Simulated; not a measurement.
# BaZnCdP2 (built on the sites of a database entry of BaCd2P2): vibrational entropy S against temperature, fitted and tested on a withheld row

The structure was built from a prototype and need not be the compound's stable phase.

System: BaZnCdP2 (built on the sites of a database entry of BaCd2P2), 1 Ba, 1 Zn, 1 Cd and 2 P in the cell, space group P3m1. Cell as run: a = 4.250, b = 4.250, c = 7.401 Å, angles 90.0, 90.0, 120.0°, 5 atoms. From the study “Lattice dynamics of BaZnCdP2 (built on the sites of a database entry of BaCd2P2)”.

Method: DFT PBEsol, scalar-relativistic, plane waves, PAW. Settings shared by all rows: cutoff 420 eV, 10×10×4 k-mesh, 2×2×2 q-mesh, fixed occupations. The program's warnings: phonon interpolation lacks quadrupole term. Without the field, the optical modes at Γ span 69 to 283 cm⁻¹. With the macroscopic field of the longitudinal modes the top of the zone-centre spectrum lies at 296 cm⁻¹, against 283 cm⁻¹ without it. The q mesh stands for a supercell only 8.5 Å across, so branches between the solved wavevectors are rough. Spin-orbit coupling is left out, which can matter for the heavy elements here.

Harmonic thermodynamic functions per atom, from the density of states. Interpolated from a 2×2×2 q mesh, rough between the solved points.

Computed values, one withheld:

```tsv
temperature (K)	vibrational entropy S (J/mol-atom/K)
0	0.00
50	4.88
100	13.81
200	27.40
300	36.67
400	43.53
500	48.95
600	?
700	57.21
800	60.51
900	63.42
1000	66.04
```

**Question.** Fit the rows given and predict the vibrational entropy S at temperature = 600 K.

**Law.** At high temperature the harmonic entropy is S = 3R [ln(T/θ₀) + 1] + b/T², with kθ₀ the geometric mean of ħω, so S − 3R ln T is a straight line in 1/T² (3R = 24.943 J/(mol K), T in K). Only rows from 300 K up are used. In symbols, S − 3R ln T = c0 + c1 (10⁴/T²), with vibrational entropy S in J/mol-atom/K.

**Fit.** Least squares on 7 rows: the means are 0.0388556 for 10⁴/T² and -106.075 for S − 3R ln T; the sums about the means are Sxx = 0.00819644 and Sxy = 0.0538908. So c1 = Sxy/Sxx = 6.5749 and c0 = -106.075 − c1 × 0.0388556 = -106.33.

```tsv
temperature (K)	10⁴/T²	S − 3R ln T	computed	fit	computed − fit
300	0.11111	-105.6017	36.67	36.672	-0.002
400	0.0625	-105.9175	43.53	43.528	0.002
500	0.04	-106.0635	48.95	48.946	0.004
700	0.020408	-106.1962	57.21	57.210	0.000
800	0.015625	-106.2269	60.51	60.510	0.000
900	0.012346	-106.2549	63.42	63.426	-0.006
1000	0.01	-106.2629	66.04	66.039	0.001
```

The intercept is 3R (1 − ln θ₀), so θ₀ = exp(1 − c0/3R) = 193 K, or 134 cm⁻¹.

**Prediction.** At temperature = 600 K, 10⁴/T² = 0.027778, the fit gives S − 3R ln T = -106.1474, so the law predicts 53.414 J/mol-atom/K. The computed value is 53.42 J/mol-atom/K, within one unit of its last digit of the prediction. The row lies between fitted rows, so this is an interpolation.

Run time: 4.5 min on 8 threads of Intel Xeon Platinum 8259CL at 2.50GHz (Skylake/Cascade Lake), shared host (DFPT phonons, PBEsol, BaZnCdP2, 5 atoms, k-mesh 10×10×4, cutoff 420 eV, q-mesh 2×2×2).

[Logs are printed without paths, hosts, clocks, repeated set-up lines and the standing remarks that a program may print on its own settings, such as how far it seeks lower states.]

[Hosts, paths, dates, database ids (printed as entryN), source tags and the programs' standing remarks are cut or masked in the printed files.]
